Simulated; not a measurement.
**CaTlSnH (built on the sites of a database entry of CaGaSnH): from the cell to its phonons**

Aim: the vibrations of CaTlSnH (built on the sites of a database entry of CaGaSnH), their spectra, and whether the structure is stable.

Method: DFT PBEsol, scalar-relativistic, plane waves, norm-conserving pseudopotentials.

The structure was built from a prototype and need not be the compound's stable phase.

### 1. Set-up

The structure is trigonal, space group P3m1 (No. 156). The conventional cell has a = 4.523 Å, b = 4.523 Å, c = 5.125 Å, α = 90.00°, β = 90.00°, γ = 120.00°. Nearest to Ca lie 3 H at 2.62 Å. Nearest to Tl lie 1 H at 1.78 Å and 3 Sn at 2.75 Å. Nearest to Sn lie 3 Tl at 2.75 Å. Nearest to H lie 1 Tl at 1.78 Å and 3 Ca at 2.62 Å. Farther neighbours are not listed.

Structure file:

```cif
data_structure
_symmetry_space_group_name_H-M 'P 1'
_symmetry_Int_Tables_number 1
_cell_length_a 4.5235
_cell_length_b 4.5235
_cell_length_c 5.1246
_cell_angle_alpha 90.000
_cell_angle_beta 90.000
_cell_angle_gamma 120.000
_cell_volume 90.81
loop_
_atom_site_label
_atom_site_type_symbol
_atom_site_fract_x
_atom_site_fract_y
_atom_site_fract_z
_atom_site_occupancy
Ca1 Ca 0.33333 0.66667 0.00000 1
Tl2 Tl 0.00000 0.00000 0.61640 1
Sn3 Sn 0.66667 0.33333 0.44650 1
H4 H 0.00000 0.00000 0.96400 1
```

### 2. Coarse relaxation

A rough relaxation comes first, because large forces or stress need no tight tolerances yet.

input.yaml

```yaml
crystal:
  lattice:
    - [4.5235, 0.0, 0.0]
    - [-2.26175, 3.91746, 0.0]
    - [0.0, 0.0, 5.12457]
  atoms:
    - { symbol: Ca, position: [0.3333333333, 0.6666666667, 0.0] }
    - { symbol: Tl, position: [0.0, 0.0, 0.6164] }
    - { symbol: Sn, position: [0.6666666667, 0.3333333333, 0.4465] }
    - { symbol: H, position: [0.0, 0.0, 0.964] }
kpoints:
  mp_grid: { grid: [6, 6, 4] }
hamiltonian:
  xc: pbesol
  pseudopotentials: { kind: nc }
scf:
  occupations: { method: gaussian, width: 0.1 }
output:
  forces: true
  stress: true
  eigenvalues: true
relax:
  adjacent_minimum: "off"
  f_tol: 0.05
  max_steps: 80
  cell: { stress_tol: 0.5 }
```

Launch:

```sh
$ dft run input.yaml --threads 8 --pin off --max-ram 14336MiB --backend cpu --events-out ev --progress --plain --runs-dir out
```

Numbers of over 12 decimals in the logs are rounded to 6 here.

The program printed:

```text
The last accepted step is kept in <dir> (removed where the run ends without a failure and the disk answers)
Engine: dft, x86_64-unknown-linux-gnu
Pseudopotentials: kind: nc
Pseudopotential: Ca, nc, valence charge 10, recommended cutoff 925.187132 eV (normal), Ca.nc.paw (PseudoDojo's, or run here from an input of PseudoDojo's: the run reads no file of this project's for it)
[...]
F+E_penalty+E_count = -4859.76374584 eV   max|allowed force component| = 3.105e-2 eV/Å   (the final SCF, on the basis selected at the relaxed cell)
  cell:  # Å, volume = 90.4673 Å³
    - [4.580682, 0, 0]
    - [-2.290341, 3.966987, 0]
    - [0, 0, 4.978527]
  atoms:
    - { symbol: Ca, position: [0.333333, 0.666667, 0.00448495] }
    - { symbol: Tl, position: [0, 0, 0.610319] }
    - { symbol: Sn, position: [0.666667, 0.333333, 0.404849] }
    - { symbol: H, position: [0, 0, 1.007247] }
[key lines of the parts left out:]
SCF converged after 4 iterations
Free energy (F): -4859.763746 eV
Fermi energy:    9.408969 eV
P = ⅓ Tr σ = 0.0719 GPa (0.719 kbar)
```

The job ended after 3.3 s (8 threads of AMD EPYC 9R45, shared host; peak memory 0.81 GiB; 23 s of CPU time).

The steps of the relaxation:

```csv
step,energy less that of the first step (eV),largest force component (eV/Å),pressure (GPa),volume (Å³)
1,0.0000,1.3647,2.78,90.81
2,-0.2109,0.2497,-0.27,92.38
3,-0.2278,0.0970,0.08,90.71
4,-0.2290,0.0312,0.07,90.47
5*,-0.2290,0.0310,0.07,90.47
```

Relaxation steps marked * repeat the geometry before them on a plane-wave basis chosen anew for their cell, so energy and pressure can jump there.

Forces are held to the 6 operations that the run works with; a distortion that breaks them can't arise in this run.

```csv
"conventional cell, symmetrised",before,after,change
a (Å),4.523,4.581,+1.3 %
b (Å),4.523,4.581,+1.3 %
c (Å),5.125,4.979,-2.8 %
volume (Å³/atom),22.70,22.62,-0.4 %
```

The atoms that moved most (Å, as changes of fractional coordinates times the final cell):

```csv
atom,dx,dy,dz,length
H4,0.000,0.000,0.215,0.215
Sn3,0.000,0.000,-0.207,0.207
Tl2,0.000,0.000,-0.030,0.030
Ca1,0.000,0.000,0.022,0.022
```

Final coordinates:

```xyz
4
Lattice="4.5807 0.0000 0.0000 -2.2903 3.9670 0.0000 0.0000 0.0000 4.9785" Properties=species:S:1:pos:R:3 pbc="T T T"
Ca    0.0000    2.6447    0.0223
Tl    0.0000    0.0000    3.0385
Sn    2.2903    1.3223    2.0156
H     0.0000    0.0000    5.0146
```

This step gave:

```yaml
pressure: 0.07191 GPa
volume_per_atom: 22.62 Å³
gap_on_the_k_mesh: 0 eV
```

In this step the volume went from 22.70 to 22.62 Å³/atom.

### 3. Bringing the structure to rest

Harmonic phonons are second derivatives at a point where the forces vanish, and they are wanted at zero stress, so atoms and cell are relaxed first.

input.yaml

```yaml
crystal:
  lattice:
    - [4.5806818607, 0.0, 0.0]
    - [-2.2903409304, 3.9669868581, 0.0]
    - [0.0, 0.0, 4.9785272897]
  atoms:
    - { symbol: Ca, position: [0.3333333333, 0.6666666667, 0.0044849543] }
    - { symbol: Tl, position: [0.0, 0.0, 0.6103188213] }
    - { symbol: Sn, position: [0.6666666667, 0.3333333333, 0.4048490901] }
    - { symbol: H, position: [0.0, 0.0, 1.0072471343] }
kpoints:
  mp_grid: { grid: [12, 12, 8] }
hamiltonian:
  xc: pbesol
  pseudopotentials: { kind: nc }
scf:
  occupations: { method: gaussian, width: 0.1 }
output:
  forces: true
  stress: true
  eigenvalues: true
  write_density: true
  write_potential: true
  elf: true
  volumetric_format: npy
relax:
  adjacent_minimum: "off"
  f_tol: 0.005
  max_steps: 80
  cell: { stress_tol: 0.05 }
```

The program printed:

```text
[...]
Crystal: 4 atoms, lattice volume = 90.467 Å³
Basis set: ecut = 979.609905 eV, 6295 PW (Γ), exchange–correlation on 96×96×108 points (8 copies of the dense FFT grid, shifted against one another)
Bands: 23, of which v1, the nominal top of the filled ones, is band 19 counted from 1 (18 counted from 0)
Symmetry: 6 space group operations
[...]
k-points: 131 of 1152 (time reversal used)
[...]
SCF iter   1: F=—  HF=-4860.898073 eV  |F-HF|=—  |Δ(HF+E_count)|=         —  Δρ=4.57e-2  dr2=3.43e0  ethr=3.10e-3  ⟨swp⟩=9.7  Hψ=19414  notcnv=0
[...]
SCF iter   8: F=-4859.760296 eV  HF=-4859.760296 eV  |F-HF|=7.71e-9  |Δ(HF+E_count)|=   4.63e-8  Δρ=6.84e-6  dr2=3.95e-8  ethr=2.63e-10  ⟨swp⟩=13.5  Hψ=29337  notcnv=0
SCF 1 converged in 8 iterations: F = -4859.760296 eV  dr2 = 3.95e-8
relax step   1: F+E_penalty+E_count = -4859.76029616 eV  Δ(F+E_penalty+E_count) = +0.000e0 eV  max|allowed force component| = 6.127e-2 eV/Å  Δτ_max = 0.0000 Å  P = +0.118 GPa  Ω = 90.467 Å³  (8 SCF iters, dr2 threshold 1.00e-7 eV, accepted)
Crystal: 4 atoms, lattice volume = 91.057 Å³
Basis set: ecut = 979.609905 eV, 6331 PW (Γ), exchange–correlation on 96×96×108 points (8 copies of the dense FFT grid, shifted against one another)
[...]
SCF iter   5: F=-4859.760682 eV  HF=-4859.760682 eV  |F-HF|=3.42e-8  |Δ(HF+E_count)|=   3.07e-7  Δρ=9.32e-6  dr2=1.23e-7  ethr=6.17e-10  ⟨swp⟩=11.3  Hψ=29420  notcnv=0
SCF 2 converged in 5 iterations: F = -4859.760682 eV  dr2 = 1.23e-7
relax step   2: F+E_penalty+E_count = -4859.76068187 eV  Δ(F+E_penalty+E_count) = -3.857e-4 eV  max|allowed force component| = 5.454e-2 eV/Å  Δτ_max = 0.0284 Å  P = +0.018 GPa  Ω = 91.057 Å³  energy of the carried Pulay correction = -4.381e-5 eV  (5 SCF iters, dr2 threshold 2.35e-7 eV, accepted)
Crystal: 4 atoms, lattice volume = 91.001 Å³
[...]
SCF iter   5: F=-4859.761180 eV  HF=-4859.761180 eV  |F-HF|=2.59e-8  |Δ(HF+E_count)|=   1.35e-7  Δρ=6.59e-6  dr2=6.80e-8  ethr=4.89e-10  ⟨swp⟩=12.5  Hψ=27471  notcnv=0
SCF 3 converged in 5 iterations: F = -4859.761180 eV  dr2 = 6.80e-8
relax step   3: F+E_penalty+E_count = -4859.76118011 eV  Δ(F+E_penalty+E_count) = -4.982e-4 eV  max|allowed force component| = 1.876e-3 eV/Å  Δτ_max = 0.0123 Å  P = -0.015 GPa  Ω = 91.001 Å³  energy of the carried Pulay correction = -3.968e-5 eV  (5 SCF iters, dr2 threshold 1.86e-7 eV, accepted)
[...]
SCF iter   6: F=-4859.761223 eV  HF=-4859.761223 eV  |F-HF|=2.18e-11  |Δ(HF+E_count)|=  7.09e-11  Δρ=1.59e-7  dr2=3.44e-11  ethr=1.00e-12  ⟨swp⟩=6.5  Hψ=19975  notcnv=0
SCF 4 converged in 6 iterations: F = -4859.761223 eV  dr2 = 3.44e-11
relax step   4: F+E_penalty+E_count = -4859.76122345 eV  Δ(F+E_penalty+E_count) = -4.333e-5 eV  max|allowed force component| = 1.959e-3 eV/Å  Δτ_max = 0.0000 Å  P = -0.013 GPa  Ω = 91.001 Å³  stress off target by 2.43e-2 GPa  SCF on the basis re-selected at this cell (its energy is not comparable with the rows above)  (6 SCF iters)
[...]
SCF converged after 6 iterations
Free energy (F): -4859.761223 eV
[...]
Internal energy: -4859.759930 eV  (E = F + TS)
E sigma→0 (E₀):  -4859.760577 eV
Entropy (-TS):   -0.001294 eV (-0.323 meV/atom)
Fermi energy:    9.378449 eV
[...]
--- Forces (eV/Å), atoms counted from 1 ---
  atom   1  Ca     0.00000000    -0.00000000    -0.00195965
  atom   2  Tl    -0.00000000     0.00000000     0.00010617
  atom   3  Sn     0.00000000    -0.00000000     0.00193017
  atom   4  H      0.00000000     0.00000000    -0.00007785
  max |Σ_I F_I| component: 1.16e-6 eV/Å
--- Stress (GPa, compression-positive) ---
       -0.024324      -0.000000       0.000000
       -0.000000      -0.024324       0.000000
        0.000000       0.000000       0.010146
  P = ⅓ Tr σ = -0.0128 GPa (-0.128 kbar)
--- Band table (eV; the first three rows and the last of 131) ---
  k-point 0: bands = [... 15 lower, 5.0041, 6.7186, 8.7078, 8.7078, 10.1439, 11.7319, 11.8036, 11.8036]
  k-point 1: bands = [... 15 lower, 4.4785, 7.1334, 8.7935, 8.7935, 10.3146, 11.5196, 11.5196, 11.9118]
  k-point 2: bands = [... 15 lower, 3.5989, 7.7495, 9.0402, 9.0402, 10.5481, 11.1087, 11.1087, 11.7908]
  k-point 130: bands = [... 15 lower, 2.2959, 4.5792, 6.2981, 7.1726, 10.0025, 11.9401, 12.1328, 12.2895]
--- Relaxed structure (3 steps of the walk, 3 accepted, 1 SCFs on fresh bases) ---
[...]
cell:  # Å, volume = 91.0012 Å³
    - [4.587075, 2.8907861106963817e-11, 0]
    - [-2.293537, 3.972523, 0]
    - [0, 0, 4.993956]
  atoms:
    - { symbol: Ca, position: [0.333333, 0.666667, 0.00517401] }
    - { symbol: Tl, position: [0, 0, 0.609038] }
    - { symbol: Sn, position: [0.666667, 0.333333, 0.408092] }
    - { symbol: H, position: [0, 0, 1.004595] }
```

The job ended after 13 s (8 threads; peak memory 1.2 GiB).

The steps of the relaxation:

```csv
step,energy less that of the first step (eV),largest force component (eV/Å),pressure (GPa),volume (Å³)
1,0.0000,0.0613,0.12,90.47
2,-0.0004,0.0545,0.02,91.06
3,-0.0009,0.0019,-0.01,91.00
4*,-0.0009,0.0020,-0.01,91.00
```

Relaxation steps marked * repeat the geometry before them on a plane-wave basis chosen anew for their cell, so energy and pressure can jump there.

The run keeps the 6 symmetry operations that it works with, so distortions that break them were not tested.

```csv
"conventional cell, symmetrised",before,after,change
a (Å),4.581,4.587,+0.1 %
b (Å),4.581,4.587,+0.1 %
c (Å),4.979,4.994,+0.3 %
volume (Å³/atom),22.62,22.75,+0.6 %
```

The atoms that moved most (Å, as changes of fractional coordinates times the final cell):

```csv
atom,dx,dy,dz,length
Sn3,0.000,0.000,0.016,0.016
H4,0.000,0.000,-0.013,0.013
Tl2,0.000,0.000,-0.006,0.006
```

This step gave:

```
pressure        : -0.01283 GPa
volume per atom : 22.75 Å³
```

ELF in the ac plane at fractional y = 0.000, with atoms of Tl and H within 0.2 Å of it. It is the smooth field of the valence electrons, not physical close to the nuclei.

Ten even steps from '0' (0.11 × 1e-1) to '9' (9.99 × 1e-1), each cell a mean:
```
99730000001589
55421000001345
22222100012222
33333222223333
13433333333342
01433333333330
12333433433332
44333433343334
33333443443333
22223444443222
11113455442111
11112344431111
76311111111247
99720000001489
99830000001699
```
Columns run along a (4.6 Å), rows up along c (5.0 Å). Atoms in or near the plane, at fractional coordinates: Tl at (0.00, 0.61), H at (0.00, 0.00).

Electrostatic potential energy in the ac plane at fractional y = 0.000, with atoms of Tl and H within 0.2 Å of it. With pseudopotentials it is smooth inside the atoms' cores, unlike the true potential.

Ten even steps from '_' (-58 eV) to '@' (12 eV), each cell a mean:
```
**%%@@@@@@@@@@@@@@@@@@@@@@%%
%%@@@@@@@@@@@@@@@@@@@@@@@@@@
##%%@@@@@@@@@@@@@@@@@@@@%%%%
--++##@@@@@@@@@@@@@@@@%%**==
__..++%%@@@@@@@@@@@@@@##--__
____==%%@@@@@@@@@@@@@@**::__
__..++%%@@@@@@@@@@@@@@##--__
--==##@@@@@@@@@@@@@@@@%%**==
####%%@@@@@@@@@@@@@@@@@@%%##
@@@@@@@@@@@@@@@@@@@@@@@@@@@@
@@@@@@@@@@@@@@@@@@@@@@@@@@@@
@@@@@@@@@@@@@@@@@@@@@@@@@@@@
@@@@@@@@@@@@@@@@@@@@@@@@@@@@
##@@@@@@@@@@@@@@@@@@@@@@@@%%
--##@@@@@@@@@@@@@@@@@@@@@@**
```
Columns run along a (4.6 Å; values clipped at the 3rd and 97th percentile), rows up along c (5.0 Å). Atoms in or near the plane, at fractional coordinates: Tl at (0.00, 0.61), H at (0.00, 0.00).

Valence density in the ac plane at fractional y = 0.000, with atoms of Tl and H within 0.2 Å of it. It is the smooth field of the valence electrons, not physical close to the nuclei.

Ten even steps from '0' (0.0 e/Å³) to '9' (3.9 e/Å³), each cell a mean:
```
21000000000001
10000000000001
11000000000001
74100000000126
89410000000269
19610000000296
79410000000279
85200000000136
21000000000011
00000000000000
00000000000000
00000000000000
00000000000000
10000000000001
31000000000002
```
Columns run along a (4.6 Å), rows up along c (5.0 Å). Atoms in or near the plane, at fractional coordinates: Tl at (0.00, 0.61), H at (0.00, 0.00).

In this step the volume went from 22.62 to 22.75 Å³/atom.

### 4. Tight relaxation

Phonons need a cell at rest on their own settings, so the relaxation is repeated with tight tolerances on forces and stress on the k mesh and occupations of the first response run.

input.yaml, the sections that differ from step 3:

```yaml
crystal:
  lattice:
    - [4.5870746523, 0.0, 0.0]
    - [-2.2935373262, 3.972523178, 0.0]
    - [0.0, 0.0, 4.9939555578]
  atoms:
    - { symbol: Ca, position: [0.3333333333, 0.6666666667, 0.0051740131] }
    - { symbol: Tl, position: [0.0, 0.0, 0.6090382244] }
    - { symbol: Sn, position: [0.6666666667, 0.3333333333, 0.4080923874] }
    - { symbol: H, position: [0.0, 0.0, 1.004595375] }
scf:
  occupations: { method: methfessel_paxton, width: 0.2 }
relax:
  adjacent_minimum: "off"
  f_tol: 0.001
  max_steps: 60
  cell: { stress_tol: 0.01 }
# kpoints, hamiltonian, output: as in step 3
```

The program printed:

```text
[...]
Crystal: 4 atoms, lattice volume = 91.001 Å³
Basis set: ecut = 979.609905 eV, 6331 PW (Γ), exchange–correlation on 96×96×108 points (8 copies of the dense FFT grid, shifted against one another)
Bands: 23, of which v1, the nominal top of the filled ones, is band 19 counted from 1 (18 counted from 0)
Symmetry: 6 space group operations
[...]
--- Relaxed structure (3 steps of the walk, 3 accepted, 1 SCFs on fresh bases) ---
[...]
cell:  # Å, volume = 90.9864 Å³
    - [4.585341, 2.8856454642175283e-11, 0]
    - [-2.292671, 3.971022, 0]
    - [0, 0, 4.996919]
  atoms:
    - { symbol: Ca, position: [0.333333, 0.666667, 0.00496689] }
    - { symbol: Tl, position: [0, 0, 0.609202] }
    - { symbol: Sn, position: [0.666667, 0.333333, 0.408170] }
    - { symbol: H, position: [0, 0, 1.004561] }
[key lines of the parts left out:]
SCF converged after 10 iterations
Free energy (F): -4859.760596 eV
Fermi energy:    9.378774 eV
P = ⅓ Tr σ = 0.0007 GPa (0.007 kbar)
```

Wall time 14 s (8 threads); peak memory 1.2 GiB.

Little changed from the start: no atom moved by 0.005 Å and no cell edge by 0.1 %.

Numbers from this step:

| Item | Value |
| --- | --- |
| pressure | 6.94e-4 GPa |

Electrostatic potential energy in the ac plane at fractional y = 0.000, with atoms of Tl and H within 0.2 Å of it. With pseudopotentials it is smooth inside the atoms' cores, unlike the true potential.

Values in eV, 15 rows by 14 columns, each cell a mean:
```
 -9   3  10  11  10   9   7   7   8   9  10  11   8  -1
  4   7   9  10  10   9   9   8   9  10  10  10   8   6
 -3   1   6   9  10  10  10  10  10  10  10   8   4  -1
-32 -22  -6   5   9  11  11  11  11  10   8   2 -12 -27
-55 -46 -20   1   8  11  11  11  11  10   7  -6 -31 -52
-58 -55 -29  -2   8  11  11  11  11  10   6 -11 -41 -58
-57 -49 -22   1   8  10  10  10  10   9   6  -7 -33 -54
-35 -24  -7   5   9   9   9   8   9   9   8   1 -14 -30
 -6  -2   4   9  10   9   8   7   8  10   9   7   2  -4
  8   9  10  11  10   9   8   8   9  10  11  10   9   8
 11  11  12  11  11  10   9   8   9  10  11  12  11  11
 12  12  12  12  11  10   9   9   9  10  11  12  12  12
 10  11  12  12  11   9   9   8   9  10  11  12  12  11
 -3   6  11  11  10   9   8   7   8   9  11  11   9   3
-30  -2  10  11  10   8   7   7   7   9  10  11   7 -12
```
Columns run along a (4.6 Å; values clipped at the 3rd and 97th percentile), rows up along c (5.0 Å). Atoms in or near the plane, at fractional coordinates: Tl at (0.00, 0.61), H at (0.00, 0.00).

ELF in the ac plane at fractional y = 0.000, with atoms of Tl and H within 0.2 Å of it. It is the smooth field of the valence electrons, not physical close to the nuclei.

Ten even steps from '0' (0.11 × 1e-1) to '9' (9.99 × 1e-1), each cell a mean:
```
99730000001589
55421000001345
22222100012222
33333222223333
13433333333342
01433333333330
12333433433332
44333433343334
33333443443333
22223444443222
11113455442111
11112344431111
76311111111247
99720000001489
99830000001699
```
Columns run along a (4.6 Å), rows up along c (5.0 Å). Atoms in or near the plane, at fractional coordinates: Tl at (0.00, 0.61), H at (0.00, 0.00).

Valence density in the ac plane at fractional y = 0.000, with atoms of Tl and H within 0.2 Å of it. It is the smooth field of the valence electrons, not physical close to the nuclei.

Values in e/Å³, 15 rows by 14 columns, each cell a mean:
```
0.9 0.5 0.2 0.1 0.1 0.1 0.1 0.1 0.1 0.1 0.1 0.1 0.3 0.7
0.5 0.4 0.2 0.1 0.1 0.1 0.0 0.1 0.1 0.1 0.1 0.2 0.3 0.4
0.7 0.5 0.3 0.2 0.1 0.1 0.1 0.0 0.1 0.1 0.1 0.2 0.4 0.6
2.9 1.9 0.8 0.3 0.1 0.1 0.1 0.1 0.1 0.1 0.2 0.4 1.2 2.4
3.3 3.8 1.8 0.5 0.2 0.1 0.1 0.1 0.1 0.1 0.3 0.8 2.7 3.9
0.5 3.5 2.6 0.6 0.2 0.1 0.1 0.1 0.1 0.2 0.3 1.1 3.5 2.4
3.1 3.9 1.9 0.5 0.2 0.2 0.1 0.1 0.1 0.2 0.3 0.9 2.9 3.9
3.1 2.2 0.9 0.3 0.2 0.2 0.2 0.2 0.2 0.2 0.2 0.5 1.3 2.7
0.9 0.6 0.4 0.2 0.2 0.2 0.2 0.2 0.2 0.1 0.2 0.3 0.4 0.7
0.2 0.2 0.1 0.1 0.1 0.1 0.2 0.2 0.2 0.1 0.1 0.1 0.2 0.2
0.1 0.1 0.1 0.1 0.1 0.1 0.1 0.2 0.1 0.1 0.1 0.1 0.1 0.1
0.1 0.1 0.1 0.1 0.1 0.1 0.1 0.1 0.1 0.1 0.1 0.1 0.1 0.1
0.2 0.1 0.1 0.1 0.1 0.1 0.1 0.1 0.1 0.1 0.1 0.1 0.1 0.2
0.6 0.3 0.2 0.1 0.1 0.1 0.1 0.1 0.1 0.1 0.1 0.1 0.2 0.4
1.3 0.6 0.2 0.1 0.1 0.1 0.1 0.1 0.1 0.1 0.1 0.1 0.3 0.9
```
Columns run along a (4.6 Å), rows up along c (5.0 Å). Atoms in or near the plane, at fractional coordinates: Tl at (0.00, 0.61), H at (0.00, 0.00).

The largest force component left is 0.66 meV/Å and the pressure is 0.001 GPa, within the tolerances set. The cell now holds 22.75 Å³/atom.

[end of part 1 of 2]

[Logs are printed without paths, hosts, clocks, repeated set-up lines and the standing remarks that a program may print on its own settings, such as how far it seeks lower states.]

[Hosts, paths, dates, database ids (printed as entryN), source tags and the programs' standing remarks are cut or masked in the printed files.]
